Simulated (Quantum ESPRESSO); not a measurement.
# Carriers in Cd3HgTe4 (ordered alloy, x = 0.75, cubic ordering, run in its primitive cell, cell built by hand), part 2 of 7

Wanted: the gap, valleys, effective masses and constant-relaxation-time transport of Cd3HgTe4 (ordered alloy, x = 0.75, cubic ordering, run in its primitive cell, cell built by hand).

Quantum ESPRESSO 7.5; DFT PBEsol, scalar-relativistic, plane waves, GBRV ultrasoft pseudopotentials.

So far, gap on the ground-state mesh (eV): step 2 (a first look on a coarse mesh) 0.254.

The structure was built from a prototype and need not be the compound's stable phase.

### Step 3. Relaxing the structure

Band edges move by tens of meV for each per cent of volume, so cell and ions are relaxed before anything is read from the bands.

Contents of relax.in:

```
&CONTROL
  calculation   = 'vc-relax'
  prefix        = 'x'
  outdir        = './tmp'
  pseudo_dir    = './pseudo'
  tprnfor       = .true.
  tstress       = .true.
  forc_conv_thr = 2.0d-05
  etot_conv_thr = 1.0d-07
  nstep         = 40
/
&SYSTEM
  ibrav       = 0
  nat         = 8
  ntyp        = 3
  ecutwfc     = 40.0
  ecutrho     = 240.0
  occupations = 'smearing'
  smearing    = 'gaussian'
  degauss     = 0.002
/
&ELECTRONS
  conv_thr         = 1.0d-11
  mixing_beta      = 0.7
  electron_maxstep = 100
/
&IONS
/
&CELL
  press_conv_thr = 0.1
/
ATOMIC_SPECIES
 Cd    112.4140  Cd.upf
 Hg    200.5920  Hg.upf
 Te    127.6000  Te.upf
CELL_PARAMETERS angstrom
     6.477000000    0.000000000    0.000000000
     0.000000000    6.477000000    0.000000000
     0.000000000    0.000000000    6.477000000
ATOMIC_POSITIONS crystal
 Cd     0.000000000   0.000000000   0.500000000
 Cd     0.000000000   0.500000000   0.000000000
 Cd     0.500000000   0.000000000   0.000000000
 Hg     0.500000000   0.500000000   0.500000000
 Te     0.250000000   0.250000000   0.750000000
 Te     0.250000000   0.750000000   0.250000000
 Te     0.750000000   0.250000000   0.250000000
 Te     0.750000000   0.750000000   0.750000000
K_POINTS automatic
 6 6 6 0 0 0
```

Launch:

```bash
$ OMP_NUM_THREADS=1 mpirun -n 4 pw.x -nk 4 -in relax.in > relax.out
```

Log:

```text
[banner, memory and clock lines left out]
Program PWSCF v.7.5

     Message from routine setup:
     using ibrav=0 with symmetry is DISCOURAGED, use correct ibrav instead

     G-vector sticks info

     bravais-lattice index     =            0
     lattice parameter (alat)  =      12.2398  a.u.
     unit-cell volume          =    1833.6578 (a.u.)^3
     number of atoms/cell      =            8
     number of atomic types    =            3
     number of electrons       =        72.00
     number of Kohn-Sham states=           43
     kinetic-energy cutoff     =      40.0000  Ry
     charge density cutoff     =     240.0000  Ry
     scf convergence threshold =      1.0E-11
     mixing beta               =       0.7000
     number of iterations used =            8  plain     mixing
     energy convergence thresh.=      1.0E-07
     force convergence thresh. =      2.0E-05
     press convergence thresh. =      1.0E-01
     Exchange-correlation= SLA  PW   PSX  PSC
                           (   1   4  10   8   0   0   0)
     nstep                     =           40

     celldm(1)=  12.239756  celldm(2)=   0.000000  celldm(3)=   0.000000
     celldm(4)=   0.000000  celldm(5)=   0.000000  celldm(6)=   0.000000

     crystal axes: (cart. coord. in units of alat)
               a(1) = (   1.000000   0.000000   0.000000 )
               a(2) = (   0.000000   1.000000   0.000000 )
               a(3) = (   0.000000   0.000000   1.000000 )

     reciprocal axes: (cart. coord. in units 2 pi/alat)
               b(1) = (  1.000000  0.000000  0.000000 )
               b(2) = (  0.000000  1.000000  0.000000 )
               b(3) = (  0.000000  0.000000  1.000000 )

     PseudoPot. # 1 for Cd read from file:
     ./pseudo/Cd.upf
     Pseudo is Ultrasoft + core correction, Zval = 12.0
     Using radial grid of  889 points,  6 beta functions with:
                l(1) =   0
                l(2) =   0
                l(3) =   1
                l(4) =   1
                l(5) =   2
                l(6) =   2
     Q(r) pseudized with  6 coefficients,  rinner =    1.000   1.000   1.000
                                                       1.000   1.000

     PseudoPot. # 2 for Hg read from file:
     ./pseudo/Hg.upf
     Pseudo is Ultrasoft + core correction, Zval = 12.0
     Using radial grid of  985 points,  6 beta functions with:
                l(1) =   0
                l(2) =   0
                l(3) =   1
                l(4) =   1
                l(5) =   2
                l(6) =   2
     Q(r) pseudized with  8 coefficients,  rinner =    2.000   2.000   2.000
                                                       2.000   2.000

     PseudoPot. # 3 for Te read from file:
     ./pseudo/Te.upf
     Pseudo is Ultrasoft + core correction, Zval =  6.0
     Using radial grid of  891 points,  5 beta functions with:
                l(1) =   0
                l(2) =   0
                l(3) =   1
                l(4) =   1
[...]
Q(r) pseudized with  6 coefficients,  rinner =    1.800   1.800   1.800
                                                       1.800   1.800

     atomic species   valence    mass     pseudopotential
     Cd               12.00   112.41400     Cd( 1.00)
     Hg               12.00   200.59200     Hg( 1.00)
     Te                6.00   127.60000     Te( 1.00)

     24 Sym. Ops. (no inversion) found

   Cartesian axes

     site n.     atom                  positions (alat units)
         1        Cd     tau(   1) = (   0.0000000   0.0000000   0.5000000  )
         2        Cd     tau(   2) = (   0.0000000   0.5000000   0.0000000  )
         3        Cd     tau(   3) = (   0.5000000   0.0000000   0.0000000  )
         4        Hg     tau(   4) = (   0.5000000   0.5000000   0.5000000  )
         5        Te     tau(   5) = (   0.2500000   0.2500000   0.7500000  )
         6        Te     tau(   6) = (   0.2500000   0.7500000   0.2500000  )
         7        Te     tau(   7) = (   0.7500000   0.2500000   0.2500000  )
         8        Te     tau(   8) = (   0.7500000   0.7500000   0.7500000  )

     number of k points=    20  Gaussian smearing, width (Ry)=  0.0020
                       cart. coord. in units 2pi/alat
        k(    1) = (   0.0000000   0.0000000   0.0000000), wk =   0.0092593
        k(    2) = (   0.0000000   0.0000000   0.1666667), wk =   0.0555556
        k(    3) = (   0.0000000   0.0000000   0.3333333), wk =   0.0555556
        k(    4) = (   0.0000000   0.0000000  -0.5000000), wk =   0.0277778
        k(    5) = (   0.0000000   0.1666667   0.1666667), wk =   0.1111111
        k(    6) = (   0.0000000   0.1666667   0.3333333), wk =   0.2222222
        k(    7) = (   0.0000000   0.1666667  -0.5000000), wk =   0.1111111
        k(    8) = (   0.0000000   0.3333333   0.3333333), wk =   0.1111111
        k(    9) = (   0.0000000   0.3333333  -0.5000000), wk =   0.1111111
        k(   10) = (   0.0000000  -0.5000000  -0.5000000), wk =   0.0277778
        k(   11) = (   0.1666667   0.1666667   0.1666667), wk =   0.0740741
        k(   12) = (   0.1666667   0.1666667   0.3333333), wk =   0.2222222
        k(   13) = (   0.1666667   0.1666667  -0.5000000), wk =   0.1111111
        k(   14) = (   0.1666667   0.3333333   0.3333333), wk =   0.2222222
        k(   15) = (   0.1666667   0.3333333  -0.5000000), wk =   0.2222222
        k(   16) = (   0.1666667  -0.5000000  -0.5000000), wk =   0.0555556
[...]
Dense  grid:   115313 G-vectors     FFT dimensions: (  64,  64,  64)

     Smooth grid:    62669 G-vectors     FFT dimensions: (  50,  50,  50)

     Initial potential from superposition of free atoms

     starting charge      70.4990, renormalised to      72.0000

     negative rho (up, down):  5.879E-02 0.000E+00
     Starting wfcs are   52 randomized atomic wfcs

     per-process dynamical memory:   110.1 Mb

     Self-consistent Calculation

     iteration #  1     ecut=    40.00 Ry     beta= 0.70
     Davidson diagonalization with overlap
     ethr =  1.00E-02,  avg # of iterations =  3.0

     negative rho (up, down):  5.811E-02 0.000E+00

     total energy              =    -556.46745949 Ry
     estimated scf accuracy    <       0.72560546 Ry

     iteration #  2     ecut=    40.00 Ry     beta= 0.70
     Davidson diagonalization with overlap
     ethr =  1.01E-03,  avg # of iterations =  4.9

     negative rho (up, down):  5.881E-02 0.000E+00

     total energy              =    -556.64305117 Ry
     estimated scf accuracy    <       1.33545518 Ry

     iteration #  3     ecut=    40.00 Ry     beta= 0.70
[...]
k(   14) = (   0.1660280   0.3320560   0.3320560), wk =   0.2222222
        k(   15) = (   0.1660280   0.3320560  -0.4980841), wk =   0.2222222
        k(   16) = (   0.1660280  -0.4980841  -0.4980841), wk =   0.0555556
        k(   17) = (   0.3320560   0.3320560   0.3320560), wk =   0.0740741
        k(   18) = (   0.3320560   0.3320560  -0.4980841), wk =   0.1111111
        k(   19) = (   0.3320560  -0.4980841  -0.4980841), wk =   0.0555556
        k(   20) = (  -0.4980841  -0.4980841  -0.4980841), wk =   0.0092593

     Dense  grid:   116489 G-vectors     FFT dimensions: (  64,  64,  64)

     Smooth grid:    63317 G-vectors     FFT dimensions: (  50,  50,  50)

     Initial potential from superposition of free atoms

     starting charge      70.4990, renormalised to      72.0000

[...]
Starting wfcs are   52 randomized atomic wfcs

     per-process dynamical memory:   121.7 Mb

     Self-consistent Calculation

[...]
c_bands:  5 eigenvalues not converged
     c_bands:  1 eigenvalues not converged
     c_bands:  1 eigenvalues not converged
[...]
total energy              =    -556.89997311 Ry
[...]
iteration #  5     ecut=    40.00 Ry     beta= 0.70
     Davidson diagonalization with overlap
     ethr =  1.01E-06,  avg # of iterations =  6.0

[...]
total energy              =    -556.90006362 Ry
     estimated scf accuracy    <       0.00013017 Ry

     iteration #  6     ecut=    40.00 Ry     beta= 0.70
     Davidson diagonalization with overlap
     ethr =  1.81E-07,  avg # of iterations =  2.0

[...]
total energy              =    -556.90009554 Ry
     estimated scf accuracy    <       0.00000265 Ry

     iteration #  7     ecut=    40.00 Ry     beta= 0.70
     Davidson diagonalization with overlap
     ethr =  3.69E-09,  avg # of iterations =  6.2

     negative rho (up, down):  5.970E-02 0.000E+00

     total energy              =    -556.90009978 Ry
     estimated scf accuracy    <       0.00000112 Ry

     iteration #  8     ecut=    40.00 Ry     beta= 0.70
     Davidson diagonalization with overlap
     ethr =  1.56E-09,  avg # of iterations =  2.1

     negative rho (up, down):  5.970E-02 0.000E+00

     total energy              =    -556.90009993 Ry
     estimated scf accuracy    <       0.00000004 Ry

     iteration #  9     ecut=    40.00 Ry     beta= 0.70
     Davidson diagonalization with overlap
     ethr =  5.64E-11,  avg # of iterations =  6.3

     negative rho (up, down):  5.970E-02 0.000E+00

     total energy              =    -556.90009998 Ry
     estimated scf accuracy    <          1.0E-09 Ry

     iteration # 10     ecut=    40.00 Ry     beta= 0.70
     Davidson diagonalization with overlap
     ethr =  1.41E-12,  avg # of iterations =  7.0

     negative rho (up, down):  5.970E-02 0.000E+00

     total energy              =    -556.90009998 Ry
     estimated scf accuracy    <          5.1E-11 Ry

     iteration # 11     ecut=    40.00 Ry     beta= 0.70
     Davidson diagonalization with overlap
     ethr =  1.00E-13,  avg # of iterations =  5.7

     negative rho (up, down):  5.970E-02 0.000E+00

     total energy              =    -556.90009998 Ry
     estimated scf accuracy    <          5.5E-12 Ry

     iteration # 12     ecut=    40.00 Ry     beta= 0.70
     Davidson diagonalization with overlap
     ethr =  1.00E-13,  avg # of iterations =  1.0

     negative rho (up, down):  5.970E-02 0.000E+00

     End of self-consistent calculation

[...]
k = 0.0000 0.0000 0.3321 (  7893 PWs)   bands (ev):

[...]
k = 0.0000 0.0000-0.4981 (  7920 PWs)   bands (ev):

[...]
k = 0.0000 0.1660 0.1660 (  7947 PWs)   bands (ev):

[...]
k = 0.0000 0.1660 0.3321 (  7926 PWs)   bands (ev):

[...]
k = 0.0000 0.1660-0.4981 (  7928 PWs)   bands (ev):

[...]
k = 0.0000 0.3321 0.3321 (  7914 PWs)   bands (ev):

[...]
k = 0.0000 0.3321-0.4981 (  7910 PWs)   bands (ev):

[...]
k = 0.0000-0.4981-0.4981 (  7884 PWs)   bands (ev):

[...]
k = 0.1660 0.1660 0.1660 (  7967 PWs)   bands (ev):

[...]
k = 0.1660 0.1660 0.3321 (  7918 PWs)   bands (ev):

[...]
k = 0.1660 0.1660-0.4981 (  7900 PWs)   bands (ev):

[...]
8.9598   9.0069   9.6091

          k = 0.1660 0.3321 0.3321 (  7920 PWs)   bands (ev):

[...]
9.4183   9.4310   9.7962

          k = 0.1660 0.3321-0.4981 (  7922 PWs)   bands (ev):

[...]
9.6078   9.6624   9.7083

          k = 0.1660-0.4981-0.4981 (  7908 PWs)   bands (ev):

[...]
9.8835   9.8970   9.8970

          k = 0.3321 0.3321 0.3321 (  7922 PWs)   bands (ev):

[...]
9.6515   9.6662   9.6663

          k = 0.3321 0.3321-0.4981 (  7924 PWs)   bands (ev):

[...]
9.7203   9.7508   9.8738

          k = 0.3321-0.4981-0.4981 (  7940 PWs)   bands (ev):

[...]
-2.7859  -2.7859  -2.6240  -1.3635  -1.3635  -1.3567  -1.3114  -1.3107
     0.1415   0.7186   0.7324   0.7324   3.8984   3.8984   3.9016   3.9452
     4.2110   4.2685   4.3544   4.3544   6.4041   7.1118   7.1118   7.1237
     9.9906   9.9906  10.0245

          k =-0.4981-0.4981-0.4981 (  8024 PWs)   bands (ev):

    -5.8457  -5.7840  -5.7840  -5.7840  -3.1150  -3.1150  -3.1150  -3.0905
    -3.0905  -2.9497  -2.9497  -2.9497  -2.9026  -2.9026  -2.9026  -2.7786
    -2.7786  -2.7786  -2.6009  -1.3372  -1.3372  -1.3372  -1.3088  -1.3088
     0.0059   0.5796   0.5796   0.5796   4.2273   4.2273   4.2273   4.2632
     4.2632   4.3950   4.3950   4.3950   5.9436   6.7476   6.7476   6.7476
    10.1250  10.1250  10.1251

     the Fermi energy is     5.2353 ev

!    total energy              =    -556.90009998 Ry
     estimated scf accuracy    <          1.6E-13 Ry
     smearing contrib. (-TS)   =      -0.00000000 Ry
     internal energy E=F+TS    =    -556.90009998 Ry

     The total energy is F=E-TS. E is the sum of the following terms:
     one-electron contribution =    -174.18428495 Ry
     hartree contribution      =     136.79310969 Ry
     xc contribution           =    -213.24640066 Ry
     ewald contribution        =    -306.26252407 Ry

     convergence has been achieved in  12 iterations

     negative rho (up, down):  5.970E-02 0.000E+00

     Forces acting on atoms (cartesian axes, Ry/au):

     atom    1 type  1   force =     0.00000000    0.00000000    0.00000000
     atom    2 type  1   force =     0.00000000    0.00000000    0.00000000
     atom    3 type  1   force =     0.00000000    0.00000000    0.00000000
     atom    4 type  2   force =     0.00000000    0.00000000    0.00000000
     atom    5 type  3   force =    -0.00000031   -0.00000031    0.00000031
     atom    6 type  3   force =    -0.00000031    0.00000031   -0.00000031
     atom    7 type  3   force =     0.00000031   -0.00000031   -0.00000031
     atom    8 type  3   force =     0.00000031    0.00000031    0.00000031

     Total force =     0.000001     Total SCF correction =     0.000000
     SCF correction compared to forces is large: reduce conv_thr to get better values

     Computing stress (Cartesian axis) and pressure

     negative rho (up, down):  5.970E-02 0.000E+00
          total   stress  (Ry/bohr**3)                   (kbar)     P=        0.17
   0.00000119   0.00000000   0.00000000            0.17        0.00        0.00
   0.00000000   0.00000119   0.00000000            0.00        0.17        0.00
   0.00000000   0.00000000   0.00000119            0.00        0.00        0.17

     XML data file, charge density, pseudopotentials, collected wavefunctions
```

Run time: 2.8 min. Hardware: 4 MPI ranks of AMD EPYC 9R45, shared host; peak memory 0.27 GiB.

The steps of the relaxation:

| step | energy less that of the first step (eV) | largest force (eV/Å) | volume (Å³) |
| --- | --- | --- | --- |
| 1 | 0.0000 | 0.0736 | 271.72 |
| 2 | -0.0025 | 0.0602 | 272.45 |
| 3 | -0.0045 | 0.0448 | 273.25 |
| 4 | -0.0062 | 0.0206 | 274.46 |
| 5 | -0.0063 | 0.0089 | 274.95 |
| 6 | -0.0064 | 0.0070 | 274.95 |
| 7 | -0.0064 | 0.0049 | 274.93 |
| 8 | -0.0064 | 0.0017 | 274.90 |
| 9 | -0.0064 | 0.0000 | 274.87 |
| 10 | -0.0089 | 0.0000 | 274.87 |

| conventional cell, symmetrised | before | after | change |
| --- | --- | --- | --- |
| a (Å) | 6.477 | 6.502 | +0.4 % |
| b (Å) | 6.477 | 6.502 | +0.4 % |
| c (Å) | 6.477 | 6.502 | +0.4 % |
| volume (Å³/atom) | 33.97 | 34.36 | +1.2 % |

This step gave:

```yaml
free_energy: -7577.0119 eV
energy_per_atom: -947.1265 eV
volume_per_atom: 34.36 Å³
pressure: 0.017 GPa
gap_on_the_ground_state_mesh: 0.2241 eV
```

The relaxation ends with a largest force of 1.4e-5 eV/Å.

(Continued in part 3 of 7.)

[Launcher and loader lines and one remark on files are left out of these logs.]

[Logs are printed without paths, hosts, clocks, repeated set-up lines and the standing remarks that a program may print on its own settings, such as how far it seeks lower states.]

[Hosts, paths, dates, database ids (printed as entryN), source tags and the programs' standing remarks are cut or masked in the printed files.]
